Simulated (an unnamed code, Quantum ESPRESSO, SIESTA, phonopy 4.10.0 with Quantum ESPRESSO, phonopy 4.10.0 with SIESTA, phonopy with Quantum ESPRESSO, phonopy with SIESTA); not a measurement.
## GeCl2 (P-3m1): what a setting does to phonons from forces

Wanted: convergence of finite-displacement phonons of GeCl2 (P-3m1).

Main program and level: Quantum ESPRESSO 7.5; DFT LDA, plane waves, GBRV ultrasoft pseudopotentials (first level).

## (1) Set-up

The cell holds 3 atoms: 1 Ge and 2 Cl. Its edges and angles: a = 3.850 Å, b = 3.850 Å, c = 20.000 Å, α = 90.0°, β = 90.0°, γ = 120.0°. Vacuum lies along c.

As a file:

```cif
data_structure
_symmetry_space_group_name_H-M 'P 1'
_symmetry_Int_Tables_number 1
_cell_length_a 3.8500
_cell_length_b 3.8500
_cell_length_c 20.0000
_cell_angle_alpha 90.000
_cell_angle_beta 90.000
_cell_angle_gamma 120.000
_cell_volume 256.73
loop_
_atom_site_label
_atom_site_type_symbol
_atom_site_fract_x
_atom_site_fract_y
_atom_site_fract_z
_atom_site_occupancy
Ge1 Ge 0.00000 0.00000 0.50000 1
Cl2 Cl 0.33333 0.66667 0.56750 1
Cl3 Cl 0.66667 0.33333 0.43250 1
```

## (2) A first look

A cheap run with smearing and empty bands tells whether the crystal has a gap, which sets the smearing width and the k meshes later on.

This step: DFT LDA, scalar-relativistic, plane waves, PAW; PAW set soft_1 (unnamed code).

Contents of input.yaml:

```yaml
crystal:
  lattice:
    - [3.85, 0.0, 0.0]
    - [-1.925, 3.3342, 0.0]
    - [0.0, 0.0, 20.0]
  atoms:
    - { symbol: Ge, position: [0.0, 0.0, 0.5] }
    - { symbol: Cl, position: [0.333333, 0.666667, 0.5675] }
    - { symbol: Cl, position: [0.666667, 0.333333, 0.4325] }
kpoints:
  mp_grid: { grid: [6, 6, 1] }
hamiltonian:
  xc: lda
  pseudopotentials: { kind: paw, paw: { folder: soft_1 }, xc_functional: pbe }
scf:
  occupations: { method: gaussian, width: 0.1 }
output:
  forces: true
  stress: true
  eigenvalues: true
```

Command:

```sh
$ dft run input.yaml --threads 4 --pin off --max-ram 9216MiB --backend cpu --events-out ev --progress --plain --runs-dir out
```

Numbers of over 12 decimals in the logs are rounded to 6 here.

The program printed:

```text
Warning: the atoms were moved onto the symmetric positions of the space group found under crystal.symmetry.tolerance 1.0e-5 (fractional; no operation is sought that the atoms, as they stand in a round, miss by more than twice it, and no atom is moved by as much as it), and the run uses the moved positions. Before a round's move an operation carried an atom to 3.85e-6 Å from where it should land, the largest such dist [...]
Engine: dft, aarch64-unknown-linux-gnu
Pseudopotentials: kind: paw
Pseudopotential: Ge, paw, valence charge 14, recommended cutoff 420 eV (normal), soft_1/Ge.paw
Pseudopotential: Cl, paw, valence charge 7, recommended cutoff 420 eV (normal), soft_1/Cl.paw
Functional definition: SPW92
  exchange = slater_x
  correlation = pw_c
Crystal: 3 atoms, lattice volume = 256.733 Å³
Basis set: ecut = 420 eV, 5047 PW (Γ)
[...]
E_core_change = 2.289310  (= ΣΔE_core)
  E_smearing   = -0.000000  (= −TS)
  E_closure    = -0.000000  (closes the sum)
  Σ components = -6305.918816   (vs F -6305.918816, Δ=0.00e0)
--- Forces (eV/Å), atoms counted from 1 ---
  atom   1  Ge     0.00000000    -0.00000000     0.00000000
  atom   2  Cl     0.00000000     0.00000000     0.43641688
  atom   3  Cl     0.00000000    -0.00000000    -0.43641688
  max |Σ_I F_I| component: 3.70e-17 eV/Å
--- Stress (GPa, compression-positive) ---
        0.393608       0.000000       0.000000
        0.000000       0.393608      -0.000000
        0.000000      -0.000000       0.736075
  P = ⅓ Tr σ = 0.5078 GPa (5.078 kbar)
--- Band table (eV; the first three rows and the last of 7) ---
  k-point 0: bands = [... 10 lower, -6.0761, -6.0761, -5.7728, -4.7050, -1.6399, 0.0060, 0.0060, 2.4404]
  k-point 1: bands = [... 10 lower, -6.4353, -5.8603, -5.7396, -4.1138, -0.9460, 0.0881, 0.3871, 2.8283]
  k-point 2: bands = [... 10 lower, -6.7746, -5.8806, -5.7885, -4.1502, -0.4686, 1.0129, 1.3069, 3.1987]
  k-point 6: bands = [... 10 lower, -7.5282, -5.8799, -5.8799, -3.6599, 1.1813, 1.1813, 1.2948, 4.2002]
[key lines of the parts left out:]
SCF converged after 7 iterations
Free energy (F): -6305.918816 eV
Fermi energy:    -2.648154 eV
```

It took 0.8 s on 4 threads of Arm Neoverse V1, shared host; peak memory 0.41 GiB.

Numbers from this step:

```yaml
gap_on_the_k_mesh: 2.020 eV
area_per_atom: 4.279 Å²
```

A gap of 2.0 eV opens on this mesh, so the crystal is taken as an insulator.

## (3) Relaxing the cell, Quantum ESPRESSO LDA

A level has its own equilibrium cell, which is sought here; levels that aren't relaxed below take the first one's cell. Plane waves with GBRV ultrasoft potentials: the basis doesn't move with the atoms and converges with the cutoff.

This step: DFT LDA, plane waves, GBRV ultrasoft pseudopotentials (Quantum ESPRESSO 7.5).

Contents of relax.py:

```python
import os
import numpy as np
from ase.io import read, write
from ase.calculators.espresso import Espresso, EspressoProfile
from ase.constraints import FixSymmetry
from ase.optimize import BFGS
from ase.filters import FrechetCellFilter

def calculator(label):
    return Espresso(profile=EspressoProfile(command='mpirun -n 4 pw.x -nk 4', pseudo_dir=os.path.abspath('pseudo')), directory=label,
                    pseudopotentials={'Ge': 'Ge.upf', 'Cl': 'Cl.upf'}, kpts=(9, 9, 1),
                    input_data=dict(ecutwfc=61.0, ecutrho=366.0, occupations='smearing', smearing='gaussian', degauss=0.002, conv_thr=1e-10,
                                    mixing_beta=0.7, electron_maxstep=200, tprnfor=True, tstress=True, disk_io='none'))

atoms = read('POSCAR')
atoms.set_constraint(FixSymmetry(atoms, symprec=1e-3))
atoms.calc = calculator('relax')
opt = BFGS(FrechetCellFilter(atoms, mask=[1, 1, 0, 0, 0, 1]), trajectory='relax.traj')
if not opt.run(fmax=0.002, steps=80):
    raise RuntimeError('relaxation not converged')
print('cell', atoms.cell.cellpar().round(4), 'volume per atom', round(atoms.get_volume() / len(atoms), 4))
```

Contents of POSCAR:

```
Ge Cl
 1.0000000000000000
     3.8500000000000001    0.0000000000000000    0.0000000000000000
    -1.9250000000000000    3.3342000000000001    0.0000000000000000
     0.0000000000000000    0.0000000000000000   20.0000000000000000
 Ge  Cl 
   1   2
Direct
  0.0000000000000000  0.0000000000000000  0.5000000000000000
  0.3333330000000000  0.6666670000000000  0.5675000000000000
  0.6666670000000000  0.3333330000000000  0.4325000000000001
```

Command:

```sh
$ python relax.py
```

The program printed:

```text
[banners, grids, parts of the stress and lines that vanish by symmetry left out]
[clock times left out]
Step          Energy          fmax
BFGS:    0    -3807.054594        0.439824
BFGS:    1    -3807.060930        0.393146
BFGS:    2    -3807.082792        0.133248
BFGS:    3    -3807.083679        0.149535
[...]
BFGS:    8    -3807.097698        0.002584
BFGS:    9    -3807.097711        0.000304
cell [  3.7879   3.7879  20.      90.      90.     120.    ] volume per atom 82.84
```

Relaxation path:

```csv
step,energy less that of the first step (eV),largest force (eV/Å),volume (Å³)
1,0.0000,0.4398,256.73
2,-0.0063,0.3931,257.24
3,-0.0282,0.0851,260.39
4,-0.0291,0.0620,260.31
5,-0.0331,0.0192,258.67
6,-0.0374,0.0711,255.50
7,-0.0416,0.0746,250.84
8,-0.0430,0.0283,248.56
9,-0.0431,0.0026,248.42
10,-0.0431,0.0001,248.52
```

```csv
cell as run,before,after,change
a (Å),3.850,3.788,-1.6 %
b (Å),3.850,3.788,-1.6 %
```

The atoms that moved most (Å, along periodic axes as changes of fractional coordinates times the final cell, across vacuum about the mean position):

```csv
atom,dx,dy,dz,length
Cl2,0.000,0.000,0.120,0.120
Cl3,0.000,0.000,-0.120,0.120
```

The relaxed structure:

```xyz
3
Lattice="3.7879 0.0000 0.0000 -1.8940 3.2804 0.0000 0.0000 0.0000 20.0000" Properties=species:S:1:pos:R:3
Ge    0.0000    0.0000   10.0000
Cl    0.0000    2.1870   11.4696
Cl    1.8940    1.0935    8.5304
```

Worked out from the results:

```
area per atom : 4.142 Å²
```

The cutoff is raised for this step, since the stress converges more slowly than the forces and a low one would shrink the cell.

## (4) Displaced cells, Quantum ESPRESSO LDA (own cell)

At the zone centre all cells move alike, so single atoms of the unit cell are moved, by 0.02 Å along the few directions that symmetry leaves unlike. A plane-wave run of another program serves as the yardstick of the series.

Contents of forces.py:

```python
import os
import numpy as np
from ase.io import read, write
from ase.calculators.espresso import Espresso, EspressoProfile
from glob import glob

def calculator(label):
    return Espresso(profile=EspressoProfile(command='mpirun -n 4 pw.x -nk 4', pseudo_dir=os.path.abspath('pseudo')), directory=label,
                    pseudopotentials={'Ge': 'Ge.upf', 'Cl': 'Cl.upf'}, kpts=(9, 9, 1),
                    input_data=dict(ecutwfc=45.0, ecutrho=270.0, occupations='smearing', smearing='gaussian', degauss=0.002, conv_thr=1e-10,
                                    mixing_beta=0.7, electron_maxstep=200, tprnfor=True, tstress=False, disk_io='none'))

forces = []
for name in sorted(glob('POSCAR-*')):
    atoms = read(name, format='vasp')
    atoms.calc = calculator(name.replace('POSCAR', 'disp'))
    forces.append(atoms.get_forces())
    print(name, 'energy', round(atoms.get_potential_energy(), 6), 'eV  largest force', round(float(abs(forces[-1]).max()), 5), 'eV/A', flush=True)
np.save('forces.npy', np.array(forces))
```

Contents of POSCAR:

```
Ge Cl
 1.0000000000000000
     3.7879152054379399    0.0000000000000000    0.0000000000000000
    -1.8939576027189700    3.2804307952906067    0.0000000000000000
     0.0000000000000000    0.0000000000000000   20.0000000000000000
 Ge  Cl 
   1   2
Direct
  0.0000000000000000  0.0000000000000000  0.5000000000000000
  0.3333333333333334  0.6666666666666667  0.5734795000000000
  0.6666666666666666  0.3333333333333334  0.4265205000000000
```

Contents of displace.py:

```python
import phonopy
from phonopy.interface.calculator import read_crystal_structure, write_supercells_with_displacements

cell, info = read_crystal_structure('POSCAR', interface_mode='vasp')
ph = phonopy.Phonopy(cell, supercell_matrix=[1, 1, 1], primitive_matrix='P')
ph.generate_displacements(distance=0.02, is_diagonal=False)
write_supercells_with_displacements('vasp', ph.supercell, ph.supercells_with_displacements)
ph.save('phonopy_disp.yaml')
print(len(ph.supercells_with_displacements), 'displaced supercells of', len(ph.supercell), 'atoms')
```

Command:

```sh
$ python displace.py
$ python forces.py
```

The program printed:

```text
POSCAR-001 energy -3807.090937 eV  largest force 0.01446 eV/A
POSCAR-002 energy -3807.089222 eV  largest force 0.1871 eV/A
POSCAR-003 energy -3807.090673 eV  largest force 0.03903 eV/A
POSCAR-004 energy -3807.090061 eV  largest force 0.09965 eV/A
POSCAR-005 energy -3807.090077 eV  largest force 0.1005 eV/A
```

The largest force components lie between 0.014 and 0.19 eV/Å. The forces are taken at 45 Ry, well under the cutoff of the relaxation, so they carry a larger basis error.

## (5) From forces to phonons, Quantum ESPRESSO LDA (own cell)

Forces over shifts give the constants, symmetry fills in the rest, and the drift of the forces is removed so that the acoustic modes vanish at Γ.

Contents of phonons.py:

```python
import numpy as np
import phonopy

ph = phonopy.load('phonopy_disp.yaml', produce_fc=False, is_nac=False)
f = np.load('forces.npy')
ph.forces = f - f.mean(axis=1, keepdims=True)
ph.produce_force_constants()
ph.symmetrize_force_constants()
ph.run_qpoints([[0, 0, 0]])
print('THz', np.round(ph.qpoints.frequencies[0], 3))
ph.set_irreps([0, 0, 0], degeneracy_tolerance=0.05)
ph.show_irreps()
```

Command:

```sh
$ python phonons.py
```

The program printed:

```text
THz [-0.     0.     0.     2.22   2.22   4.94   4.94   6.054  7.986]

-------------------------------
  Irreducible representations
-------------------------------
q-point: [0. 0. 0.]
Point group: -3m
Point group at q-point: -3m

Original rotation matrices:

     1         2         3         4         5         6
 --------  --------  --------  --------  --------  --------
  1  0  0  -1  0  0   0 -1  0   0  1  0  -1  1  0   1 -1  0
  0  1  0   0 -1  0   1 -1  0  -1  1  0  -1  0  0   1  0  0
  0  0  1   0  0 -1   0  0  1   0  0 -1   0  0  1   0  0 -1

     7         8         9        10        11        12
 --------  --------  --------  --------  --------  --------
  0  1  0   0 -1  0   1 -1  0  -1  1  0  -1  0  0   1  0  0
  1  0  0  -1  0  0   0 -1  0   0  1  0  -1  1  0   1 -1  0
  0  0 -1   0  0  1   0  0 -1   0  0  1   0  0 -1   0  0  1

Transformation matrix:

 1.000 -0.000  0.000
 0.000  1.000  0.000
 0.000  0.000  1.000

Rotation matrices after transformation matrix:

     E         i        C3        S6        C3        S6
 --------  --------  --------  --------  --------  --------
  1  0  0  -1  0  0   0 -1  0   0  1  0  -1  1  0   1 -1  0
  0  1  0   0 -1  0   1 -1  0  -1  1  0  -1  0  0   1  0  0
  0  0  1   0  0 -1   0  0  1   0  0 -1   0  0  1   0  0 -1

    C2'       sgd       C2'       sgd       C2'       sgd
 --------  --------  --------  --------  --------  --------
  0  1  0   0 -1  0   1 -1  0  -1  1  0  -1  0  0   1  0  0
  1  0  0  -1  0  0   0 -1  0   0  1  0  -1  1  0   1 -1  0
  0  0 -1   0  0  1   0  0 -1   0  0  1   0  0 -1   0  0  1

Character table:

  1 (  -0.000): Not found. Try adjusting tolerance value in IRREPS.
    ( 3,   0.0) ( 3, 180.0) ( 0,   0.0) ( 0,   0.0) ( 0,   0.0) ( 0,   0.0)
    ( 1, 180.0) ( 1,   0.0) ( 1, 180.0) ( 1,   0.0) ( 1, 180.0) ( 1,   0.0)

  4 (   2.220): Eu
    ( 2,   0.0) ( 2, 180.0) ( 1, 180.0) ( 1,   0.0) ( 1, 180.0) ( 1,   0.0)
    ( 0,   0.0) ( 0,   0.0) ( 0,   0.0) ( 0,   0.0) ( 0,   0.0) ( 0,   0.0)

  6 (   4.940): Eg
    ( 2,   0.0) ( 2,   0.0) ( 1, 180.0) ( 1, 180.0) ( 1, 180.0) ( 1, 180.0)
    ( 0,   0.0) ( 0,   0.0) ( 0,   0.0) ( 0,   0.0) ( 0,   0.0) ( 0,   0.0)

  8 (   6.054): A1g
    ( 1,   0.0) ( 1,   0.0) ( 1,   0.0) ( 1,   0.0) ( 1,   0.0) ( 1,   0.0)
    ( 1,   0.0) ( 1,   0.0) ( 1,   0.0) ( 1,   0.0) ( 1,   0.0) ( 1,   0.0)

  9 (   7.986): A2u
    ( 1,   0.0) ( 1, 180.0) ( 1,   0.0) ( 1, 180.0) ( 1,   0.0) ( 1, 180.0)
    ( 1, 180.0) ( 1,   0.0) ( 1, 180.0) ( 1,   0.0) ( 1, 180.0) ( 1,   0.0)
```

Worked out from the results:

```
highest optical zone-centre mode (no LO-TO term) : 266.4 cm⁻¹
lowest optical zone-centre mode                  : 74.05 cm⁻¹
```

No LO-TO term; unit eigenvectors of the mass-weighted matrix. Modes at Γ, with each element's share of the kinetic energy:

```csv
mode,frequency (cm⁻¹),Ge %,Cl %
1,0.0,51,49
2,0.0,51,49
3,0.0,51,49
4,74.0,49,51
5,74.0,49,51
6,164.8,0,100
7,164.8,0,100
8,201.9,0,100
9,266.4,49,51
```

Displacements in mode 4 (74.0 cm⁻¹), the largest set to 1:
```
Ge1  0.00  0.98  0.00
Cl2  0.00 -1.00  0.00
Cl3  0.00 -1.00  0.00
```

Displacements in mode 6 (164.8 cm⁻¹), the largest set to 1:
```
Ge1  0.00  0.00  0.00
Cl2  0.00  1.00  0.00
Cl3  0.00 -1.00  0.00
```

The lowest optical mode at Γ lies at 74 cm⁻¹.

## (6) Displaced cells, smearing 0.1 eV

With a gap this wide the smearing should not matter, which the series tests. Strictly confined atomic orbitals (SZ) keep the basis small; forces then carry an error of the basis and a ripple from the real-space grid.

This step: DFT LDA, numerical atomic orbitals (SZ), PseudoDojo norm-conserving pseudopotentials converted to PSML (SIESTA 5.4.2).

Contents of forces.py:

```python
import os
import numpy as np
from ase.io import read, write
from ase.units import Rydberg
from ase.calculators.siesta import Siesta
from ase.calculators.siesta.parameters import Species
from glob import glob

def calculator(label):
    return Siesta(label='siesta', directory=label, command='mpirun -n 4 siesta < PREFIX.fdf > PREFIX.out', xc='PW92', basis_set='SZ',
                  energy_shift=0.002 * Rydberg, mesh_cutoff=800 * Rydberg, spin='non-polarized', pseudo_path=os.path.abspath('pseudo'), symlink_pseudos=True,
                  species=[Species(symbol=e, basis_set='SZ', pseudopotential=e + '.psml') for e in ['Ge', 'Cl']],
                  fdf_arguments={'kgrid.MonkhorstPack': ['9 0 0 0.0', '0 9 0 0.0', '0 0 1 0.0'], 'SCF.DM.Tolerance': 1e-6, 'MaxSCFIterations': 200, 'SCF.MustConverge': True,
                                 'ElectronicTemperature': '0.1 eV', 'SCF.Mixer.Weight': 0.2, 'SCF.Mixer.History': 8, 'Diag.ParallelOverK': True,
                                 'Grid.CellSampling': ['0.5 0.5 0.0', '0.5 0.0 0.5', '0.0 0.5 0.5']})

forces = []
for name in sorted(glob('POSCAR-*')):
    atoms = read(name, format='vasp')
    atoms.calc = calculator(name.replace('POSCAR', 'disp'))
    forces.append(atoms.get_forces())
    print(name, 'energy', round(atoms.get_potential_energy(), 6), 'eV  largest force', round(float(abs(forces[-1]).max()), 5), 'eV/A', flush=True)
np.save('forces.npy', np.array(forces))
```

POSCAR is that of step 4.

displace.py is that of step 4.

Command:

```sh
$ python displace.py
$ python forces.py
```

The program printed:

```text
POSCAR-001 energy -3320.438857 eV  largest force 1.17177 eV/A
POSCAR-002 energy -3320.437246 eV  largest force 1.299 eV/A
POSCAR-003 energy -3320.438941 eV  largest force 1.17278 eV/A
POSCAR-004 energy -3320.461831 eV  largest force 1.15917 eV/A
POSCAR-005 energy -3320.414998 eV  largest force 1.31079 eV/A
```

The largest force components lie between 1.2 and 1.3 eV/Å.

## (7) From forces to phonons, smearing 0.1 eV

phonons.py is that of step 5.

Command:

```sh
$ python phonons.py
```

The program printed:

```text
THz [-0.    -0.     0.     5.696  5.696  6.593  6.593  7.212  9.342]

-------------------------------
  Irreducible representations
-------------------------------
q-point: [0. 0. 0.]
Point group: -3m
Point group at q-point: -3m

Original rotation matrices:

     1         2         3         4         5         6
 --------  --------  --------  --------  --------  --------
  1  0  0  -1  0  0   0 -1  0   0  1  0  -1  1  0   1 -1  0
  0  1  0   0 -1  0   1 -1  0  -1  1  0  -1  0  0   1  0  0
  0  0  1   0  0 -1   0  0  1   0  0 -1   0  0  1   0  0 -1

     7         8         9        10        11        12
 --------  --------  --------  --------  --------  --------
[...]
Transformation matrix:

 1.000 -0.000  0.000
 0.000  1.000  0.000
 0.000  0.000  1.000

Rotation matrices after transformation matrix:

     E         i        C3        S6        C3        S6
 --------  --------  --------  --------  --------  --------
[...]
C2'       sgd       C2'       sgd       C2'       sgd
 --------  --------  --------  --------  --------  --------
[...]
1  0  0  -1  0  0   0 -1  0   0  1  0  -1  1  0   1 -1  0
  0  0 -1   0  0  1   0  0 -1   0  0  1   0  0 -1   0  0  1

Character table:

  1 (  -0.000): Not found. Try adjusting tolerance value in IRREPS.
    ( 3,   0.0) ( 3, 180.0) ( 0,   0.0) ( 0,   0.0) ( 0,   0.0) ( 0,   0.0)
    ( 1, 180.0) ( 1,   0.0) ( 1, 180.0) ( 1,   0.0) ( 1, 180.0) ( 1,   0.0)

  4 (   5.696): Eu
    ( 2,   0.0) ( 2, 180.0) ( 1, 180.0) ( 1,   0.0) ( 1, 180.0) ( 1,   0.0)
[...]
6 (   6.593): Eg
[...]
8 (   7.212): A1g
[...]
9 (   9.342): A2u
    ( 1,   0.0) ( 1, 180.0) ( 1,   0.0) ( 1, 180.0) ( 1,   0.0) ( 1, 180.0)
    ( 1, 180.0) ( 1,   0.0) ( 1, 180.0) ( 1,   0.0) ( 1, 180.0) ( 1,   0.0)
```

The highest optical mode goes from 266 cm⁻¹ in the first run to 312 cm⁻¹ in the same cell.

## (8) The two compared: Quantum ESPRESSO LDA GBRV ultrasoft 45 (own cell) and SIESTA LDA SZ, width 0.1 eV

Modes are matched by rank at each shared wavevector, so modes of unlike symmetry can be paired where their order differs.

Worked out from the results:

| Quantity | Value |
| --- | --- |
| root-mean-square difference | 77.99 cm⁻¹ |
| largest difference | 115.9 cm⁻¹ |

Mode numbers are those of the first run; the acoustic modes at Γ are left out. Frequencies side by side, by row:

```csv
q (reciprocal lattice),mode,Quantum ESPRESSO LDA GBRV ultrasoft 45 (own cell) (cm⁻¹),"SIESTA LDA SZ, width 0.1 eV (cm⁻¹)"
0 0 0,4,74.05,190
0 0 0,5,74.05,190
0 0 0,6,164.8,219.9
0 0 0,7,164.8,219.9
0 0 0,8,201.9,240.6
0 0 0,9,266.4,311.6
```

The largest difference on the solved modes is 115.9 cm⁻¹, 44 % of the first level's highest frequency, between 74 and 190 cm⁻¹ as paired by rank.

## (9) Forces on displaced atoms, smearing 0.02 eV

forces.py, as its differences from that of step 6:

```diff
@@ -13,3 +13,3 @@
                   fdf_arguments={'kgrid.MonkhorstPack': ['9 0 0 0.0', '0 9 0 0.0', '0 0 1 0.0'], 'SCF.DM.Tolerance': 1e-6, 'MaxSCFIterations': 200, 'SCF.MustConverge': True,
-                                 'ElectronicTemperature': '0.1 eV', 'SCF.Mixer.Weight': 0.2, 'SCF.Mixer.History': 8, 'Diag.ParallelOverK': True,
+                                 'ElectronicTemperature': '0.02 eV', 'SCF.Mixer.Weight': 0.2, 'SCF.Mixer.History': 8, 'Diag.ParallelOverK': True,
                                  'Grid.CellSampling': ['0.5 0.5 0.0', '0.5 0.0 0.5', '0.0 0.5 0.5']})
```

POSCAR is that of step 6.

displace.py is that of step 6.

Command:

```sh
$ python displace.py
$ python forces.py
```

The program printed:

```text
POSCAR-001 energy -3320.438859 eV  largest force 1.17177 eV/A
POSCAR-002 energy -3320.437248 eV  largest force 1.29901 eV/A
POSCAR-003 energy -3320.438942 eV  largest force 1.17278 eV/A
POSCAR-004 energy -3320.461832 eV  largest force 1.15917 eV/A
POSCAR-005 energy -3320.414999 eV  largest force 1.31079 eV/A
```

The largest force components lie between 1.2 and 1.3 eV/Å.

[end of part 1 of 2]

[Host names and launcher messages were left out of these logs when they were recorded.]

[Logs are printed without paths, hosts, clocks, repeated set-up lines and the standing remarks that a program may print on its own settings, such as how far it seeks lower states.]

[Hosts, paths, dates, database ids (printed as entryN), source tags and the programs' standing remarks are cut or masked in the printed files.]
